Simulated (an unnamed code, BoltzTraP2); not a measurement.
## GeCl2 (invented, started as fluorite): band edges, effective masses and transport

Aim: where do the bands of GeCl2 (invented, started as fluorite) have their extrema, how heavy are electrons and holes, and what Seebeck coefficient follows?

Program: the unnamed code. Level of theory: DFT LDA, scalar-relativistic, plane waves, PAW. Results are calculated unless marked as measured.

## 1. The starting structure

Symmetry: Fm-3m, No. 225, cubic system. Conventional cell: a = 6.101 Å, b = 6.101 Å, c = 6.101 Å, α = 90.00°, β = 90.00°, γ = 90.00°. Ge has 8 Cl at 2.64 Å nearest. Nearest to Cl lie 4 Ge at 2.64 Å. Farther neighbours and most contacts between anions are not listed.

## 2. A first look on a coarse mesh

A coarse mesh with broad smearing shows cheaply whether there is a gap and how far the cell is from rest. The later settings follow from it.

Input file input.yaml:

```yaml
crystal:
  lattice:
    - [0.0, 3.05026, 3.05026]
    - [3.05026, 0.0, 3.05026]
    - [3.05026, 3.05026, 0.0]
  atoms:
    - { symbol: Ge, position: [0.0, 0.0, 0.0] }
    - { symbol: Cl, position: [0.25, 0.25, 0.25] }
    - { symbol: Cl, position: [0.75, 0.75, 0.75] }
kpoints:
  mp_grid: { grid: [6, 6, 6] }
hamiltonian:
  xc: lda
scf:
  occupations: { method: gaussian, width: 0.1 }
output:
  forces: true
  stress: true
  eigenvalues: true
```

The run is started by

```
$ dft run input.yaml --threads 2 --pin off --max-ram 5120MiB --backend cpu --events-out ev --progress --plain --runs-dir out
```

Numbers of over 12 decimals in the logs are rounded to 6 here.

What it wrote:

```text
Engine: dft, aarch64-unknown-linux-gnu
Pseudopotentials: kind: paw
Pseudopotential: Ge, paw, valence charge 14, recommended cutoff 420 eV (normal), Ge.paw
Pseudopotential: Cl, paw, valence charge 7, recommended cutoff 420 eV (normal), Cl.paw
Functional definition: SPW92
  exchange = slater_x
  correlation = pw_c
Crystal: 3 atoms, lattice volume = 56.760 Å³
Basis set: ecut = 420 eV, 1067 PW (Γ)
Bands: 18, of which v1, the nominal top of the filled ones, is band 14 counted from 1 (13 counted from 0)
Symmetry: 48 space group operations
Space group: Fm-3m (ITA 225), of the structure as read, at distance tolerance 3.8e-5 Å
k-points: 16 of 216
Non-local potential: Ge, projectors of the file, l = 0: 2, l = 1: 2, l = 2: 3, l = 3: 1
Non-local potential: Cl, projectors of the file, l = 0: 2, l = 1: 2, l = 2: 2
PAW form: soft (Blöchl's): semilocal exchange-correlation on the pseudo side does not see the compensation charge
PAW frozen core: Ge, regenerated for the run's functional, and the local potential with it (the file was generated under x = pbe(κ = 0.804, μ = 0.219515), c = pbe(β = 0.066725))
PAW frozen core: Cl, regenerated for the run's functional, and the local potential with it (the file was generated under x = pbe(κ = 0.804, μ = 0.219515), c = pbe(β = 0.066725))
PAW one-centre angular grid: Ge, 590 points (default); XC on 64 Gauss nodes
PAW one-centre angular grid: Cl, 110 points (default); XC on 64 Gauss nodes
Initial density: superposition of atomic densities (neutral atoms: chi_scale 0, normalization atom), corrected by the library's trained network
Initial wavefunctions: pseudopotential atomic-orbital guess
Functional: x = slater, c = lda
SCF iter   1: F=—  HF=-6305.525131 eV  |F-HF|=—  |Δ(HF+E_count)|=         —  Δρ=7.74e-3  dr2=4.38e-2  ethr=1.77e-3  ⟨swp⟩=5.6  Hψ=1425  notcnv=0
preconditioner: auto → none  [insulator: Δε(μ)=1.632 eV  Ē_g=17.635 eV  σ=0.100 eV  W_gap=1.00  n_scr=14 (ndim 8)  ℏωp=26.1 eV  f_vac=0.055  D(μ)=0.00/eV (n_scr^D=0)  ε∞_Penn≈3.2]
SCF iter   2: F=—  HF=-6305.510908 eV  |F-HF|=—  |Δ(HF+E_count)|=   1.42e-2  Δρ=3.17e-3  dr2=3.32e-3  ethr=1.56e-4  ⟨swp⟩=2.1  Hψ=561  notcnv=0
SCF iter   3: F=—  HF=-6305.509921 eV  |F-HF|=—  |Δ(HF+E_count)|=   9.87e-4  Δρ=1.41e-3  dr2=5.93e-4  ethr=1.18e-5  ⟨swp⟩=2.0  Hψ=511  notcnv=0
SCF iter   4: F=—  HF=-6305.509841 eV  |F-HF|=—  |Δ(HF+E_count)|=   8.01e-5  Δρ=4.98e-4  dr2=7.39e-5  ethr=2.12e-6  ⟨swp⟩=2.0  Hψ=503  notcnv=0
SCF iter   5: F=—  HF=-6305.509810 eV  |F-HF|=—  |Δ(HF+E_count)|=   3.16e-5  Δρ=8.63e-5  dr2=2.11e-6  ethr=2.64e-7  ⟨swp⟩=2.0  Hψ=368  notcnv=0
SCF iter   6: F=-6305.509810 eV  HF=-6305.509810 eV  |F-HF|=3.41e-9  |Δ(HF+E_count)|=   5.69e-8  Δρ=1.07e-5  dr2=3.91e-8  ethr=3.57e-10  ⟨swp⟩=3.0  Hψ=1138  notcnv=0
SCF 1 converged in 6 iterations: F = -6305.509810 eV  dr2 = 3.91e-8
  greatest PAW one-centre occupation: 0.999 electrons in one spin orbital (limit 2), on the Ge atom at site 0 (counted from 0), in its partial waves of l = 2
SCF converged after 6 iterations
Free energy (F): -6305.509810 eV
Harris-Foulkes:  -6305.509810 eV  (|F-HF|=3.41e-9)
Internal energy: -6305.509810 eV  (E = F + TS)
E sigma→0 (E₀):  -6305.509810 eV
Fermi energy:    7.938263 eV
--- Per-component energies (eV) ---
  E_band       = -158.638968
  E_kinetic    = 437.851823
  E_local      = -2857.458199  (includes V_loc(G=0)·N_el)
  E_nonlocal   = 475.565883
  E_hartree    = 1197.064057
  E_xc         = -289.599815
  E_vxc        = -311.049647  (∫ρ·V_xc dr)
  E_paw        = -3183.332214  (= ΣΔE_a)
  E_vpaw       = -297.682746  (= ΣTr[D̂ρ^β])
  E_aug_tail   = 0.000551  (compensation charges beyond the density's cutoff)
  E_ewald      = -2087.891205
  E_core_change = 2.289310  (= ΣΔE_core)
  E_smearing   = -0.000000  (= −TS)
  E_closure    = -0.000000  (closes the sum)
  Σ components = -6305.509810   (vs F -6305.509810, Δ=0.00e0)
--- Forces (eV/Å), atoms counted from 1 ---
  atom   1  Ge    -0.00000000     0.00000000    -0.00000000
  atom   2  Cl    -0.00000000    -0.00000000    -0.00000000
  atom   3  Cl    -0.00000000     0.00000000     0.00000000
  max |Σ_I F_I| component: 1.30e-16 eV/Å
--- Stress (GPa, compression-positive) ---
       11.324844       0.000000       0.000000
       -0.000000      11.324844       0.000000
        0.000000      -0.000000      11.324844
  P = ⅓ Tr σ = 11.3248 GPa (113.248 kbar)
--- Band table (eV; the first three rows and the last of 16) ---
  k-point 0: bands = [... 10 lower, 2.8730, 4.5959, 4.5959, 4.5959, 9.0558, 9.0558, 9.0558, 13.9751]
  k-point 1: bands = [... 10 lower, 2.8498, 4.3889, 4.3889, 5.8090, 9.4554, 9.4636, 9.4636, 14.5946]
  k-point 2: bands = [... 10 lower, 2.9348, 3.9500, 3.9500, 6.7633, 10.5105, 10.5105, 11.1856, 15.6565]
  k-point 15: bands = [... 10 lower, 4.2346, 5.7475, 5.9287, 6.1962, 11.0841, 11.3758, 12.2571, 14.7720]
```

Wall time 0.73 s (2 threads of Arm Neoverse V1, shared host); peak memory 0.28 GiB; 1.3 s of CPU time.

Numbers from this step:

| Item | Value |
| --- | --- |
| free energy | -6305.5098 eV |
| pressure | 11.32 GPa |
| energy per atom | -2101.8366 eV |
| volume per atom | 18.92 Å³ |
| VBM k | 0, 0, -0.5 |
| CBM k | 0, 0.1667, 0.1667 |
| gap on the ground-state mesh | 1.720 eV |
| direct gap on the ground-state mesh | 3.469 eV |

The cell starts compressed (11.3 GPa), and the mesh shows a gap of 1.72 eV.

## 3. Rough relaxation

The start is far from rest, so a rough relaxation on the coarse mesh comes first.

Edit input.yaml of step 2 so:

```diff
@@ -19 +19,6 @@
   eigenvalues: true
+relax:
+  adjacent_minimum: "off"
+  f_tol: 0.05
+  max_steps: 80
+  cell: { stress_tol: 0.5 }
```

What it wrote:

```text
[...]
Crystal: 3 atoms, lattice volume = 56.760 Å³
Basis set: ecut = 420 eV, 1067 PW (Γ)
Bands: 18, of which v1, the nominal top of the filled ones, is band 14 counted from 1 (13 counted from 0)
Symmetry: 48 space group operations
[...]
k-points: 16 of 216
[...]
SCF iter   1: F=—  HF=-6305.525131 eV  |F-HF|=—  |Δ(HF+E_count)|=         —  Δρ=7.74e-3  dr2=4.38e-2  ethr=1.77e-3  ⟨swp⟩=5.6  Hψ=1425  notcnv=0
[...]
SCF iter   6: F=-6305.509810 eV  HF=-6305.509810 eV  |F-HF|=3.41e-9  |Δ(HF+E_count)|=   5.75e-8  Δρ=1.07e-5  dr2=3.91e-8  ethr=3.57e-10  ⟨swp⟩=3.0  Hψ=1138  notcnv=0
SCF 1 converged in 6 iterations: F = -6305.509810 eV  dr2 = 3.91e-8
[...]
relax step   1: F+E_penalty+E_count = -6305.50980960 eV  Δ(F+E_penalty+E_count) = +0.000e0 eV  max|allowed force component| = 4.318e-17 eV/Å  Δτ_max = 0.0000 Å  P = +11.325 GPa  Ω = 56.760 Å³  (6 SCF iters, dr2 threshold 1.00e-7 eV, accepted)
Crystal: 3 atoms, lattice volume = 65.447 Å³
Basis set: ecut = 420 eV, 1243 PW (Γ)
[...]
iter 1 solved again at ethr=2.93e-4 eV; its pass at ethr=3.10e-3 eV (dr2=8.21e-2 eV) is discarded
[...]
SCF iter   6: F=-6305.794408 eV  HF=-6305.794408 eV  |F-HF|=3.47e-10  |Δ(HF+E_count)|=   2.52e-7  Δρ=4.76e-6  dr2=6.38e-9  ethr=1.07e-9  ⟨swp⟩=5.2  Hψ=1314  notcnv=0
SCF 2 converged in 6 iterations: F = -6305.794408 eV  dr2 = 6.38e-9
relax step   2: F+E_penalty+E_count = -6305.79440824 eV  Δ(F+E_penalty+E_count) = -2.846e-1 eV  max|allowed force component| = 2.745e-16 eV/Å  Δτ_max = 0.0000 Å  P = +0.389 GPa  Ω = 65.447 Å³  energy of the carried Pulay correction = -7.007e-4 eV  (6 SCF iters, dr2 threshold 3.00e-7 eV, accepted)
[...]
SCF iter   5: F=-6305.795652 eV  HF=-6305.795652 eV  |F-HF|=6.28e-11  |Δ(HF+E_count)|=  2.75e-10  Δρ=3.94e-7  dr2=1.12e-10  ethr=2.69e-12  ⟨swp⟩=2.2  Hψ=957  notcnv=0
SCF 3 converged in 5 iterations: F = -6305.795652 eV  dr2 = 1.12e-10
relax step   3: F+E_penalty+E_count = -6305.79565187 eV  Δ(F+E_penalty+E_count) = -1.244e-3 eV  max|allowed force component| = 2.282e-16 eV/Å  Δτ_max = 0.0000 Å  P = +0.427 GPa  Ω = 65.447 Å³  stress off target by 4.27e-1 GPa  SCF on the basis re-selected at this cell (its energy is not comparable with the rows above)  (5 SCF iters)
basis re-selected at this cell: Δ(F+E_penalty+E_count) = -1.244e-3 eV, ΔP = +0.038 GPa vs the last step (what re-selecting the basis moved, of the pressure what is left beyond the Pulay correction that the steps carried, after the strain that the cell walked since its last selection, with what the two solves' SCF thresholds leave and, on support functions, any second-order correction that the steps lacked; it is no measure of the basis error at this ecutwfc). The dense FFT grid was sized anew with the basis: this SCF ran on 32×32×32 points, the steps before it on 30×30×30, so part of this shift can come from that change (see relax.cell in the input reference). [rest of the remark cut]
SCF converged after 5 iterations
Free energy (F): -6305.795652 eV
[...]
Internal energy: -6305.795652 eV  (E = F + TS)
E sigma→0 (E₀):  -6305.795652 eV
Fermi energy:    5.889884 eV
[...]
--- Stress (GPa, compression-positive) ---
        0.426868      -0.000000       0.000000
       -0.000000       0.426868      -0.000000
       -0.000000      -0.000000       0.426868
  P = ⅓ Tr σ = 0.4269 GPa (4.269 kbar)
--- Band table (eV; the first three rows and the last of 16) ---
  k-point 0: bands = [... 10 lower, 1.6318, 3.0390, 3.0390, 3.0390, 7.2874, 7.2874, 7.2874, 12.4690]
  k-point 1: bands = [... 10 lower, 1.5973, 2.8796, 2.8796, 3.8515, 7.5606, 7.6257, 7.6257, 12.9501]
  k-point 2: bands = [... 10 lower, 1.5687, 2.5394, 2.5394, 4.5530, 8.4461, 8.4461, 8.8024, 13.6002]
  k-point 15: bands = [... 10 lower, 2.7073, 3.7094, 4.1049, 4.3188, 8.5894, 9.3717, 9.6994, 12.4101]
--- Relaxed structure (2 steps of the walk, 2 accepted, 1 SCFs on fresh bases) ---
  F+E_penalty+E_count = -6305.79565187 eV   max|allowed force component| = 2.282e-16 eV/Å   (the final SCF, on the basis selected at the relaxed cell)
  cell:  # Å, volume = 65.4474 Å³
    - [0, 3.198558, 3.198558]
    - [3.198558, 0.0, 3.198558]
    - [3.198558, 3.198558, 0]
  atoms:
    - { symbol: Ge, position: [0, 0, 0] }
    - { symbol: Cl, position: [0.25, 0.25, 0.25] }
    - { symbol: Cl, position: [0.75, 0.75, 0.75] }
```

Wall time 2.3 s (2 threads); peak memory 0.31 GiB.

Relaxation path:

```
step  energy less that of the first step (eV)  largest force component (eV/Å)  pressure (GPa)  volume (Å³)
   1                                   0.0000                          0.0000           11.32        56.76
   2                                  -0.2846                          0.0000            0.39        65.45
  3*                                  -0.2858                          0.0000            0.43        65.45
```

Relaxation steps marked * repeat the geometry before them on a plane-wave basis chosen anew for their cell, so energy and pressure can jump there.

Forces are held to the 48 operations that the run works with; a distortion that breaks them can't arise in this run.

```
conventional cell, symmetrised  before  after   change
                         a (Å)   6.101  6.397   +4.9 %
                         b (Å)   6.101  6.397   +4.9 %
                         c (Å)   6.101  6.397   +4.9 %
              volume (Å³/atom)   18.92  21.82  +15.3 %
```

The relaxed structure:

```cif
data_structure
_symmetry_space_group_name_H-M 'P 1'
_symmetry_Int_Tables_number 1
_cell_length_a 4.5234
_cell_length_b 4.5234
_cell_length_c 4.5234
_cell_angle_alpha 60.000
_cell_angle_beta 60.000
_cell_angle_gamma 60.000
_cell_volume 65.45
loop_
_atom_site_label
_atom_site_type_symbol
_atom_site_fract_x
_atom_site_fract_y
_atom_site_fract_z
_atom_site_occupancy
Ge1 Ge 0.00000 0.00000 0.00000 1
Cl2 Cl 0.25000 0.25000 0.25000 1
Cl3 Cl 0.75000 0.75000 0.75000 1
```

This step gave:

- free energy: -6305.7957 eV
- pressure: 0.4269 GPa
- energy per atom: -2101.9319 eV
- volume per atom: 21.82 Å³
- gap on the ground-state mesh: 2.264 eV
- direct gap on the ground-state mesh: 3.182 eV

The relaxation ends with a pressure of 0.43 GPa.

[end of part 1 of 4]

[Launcher and loader lines and one remark on files are left out of these logs.]

[Logs are printed without paths, hosts, clocks, repeated set-up lines and the standing remarks that a program may print on its own settings, such as how far it seeks lower states.]

[Hosts, paths, dates, database ids (printed as entryN), source tags and the programs' standing remarks are cut or masked in the printed files.]
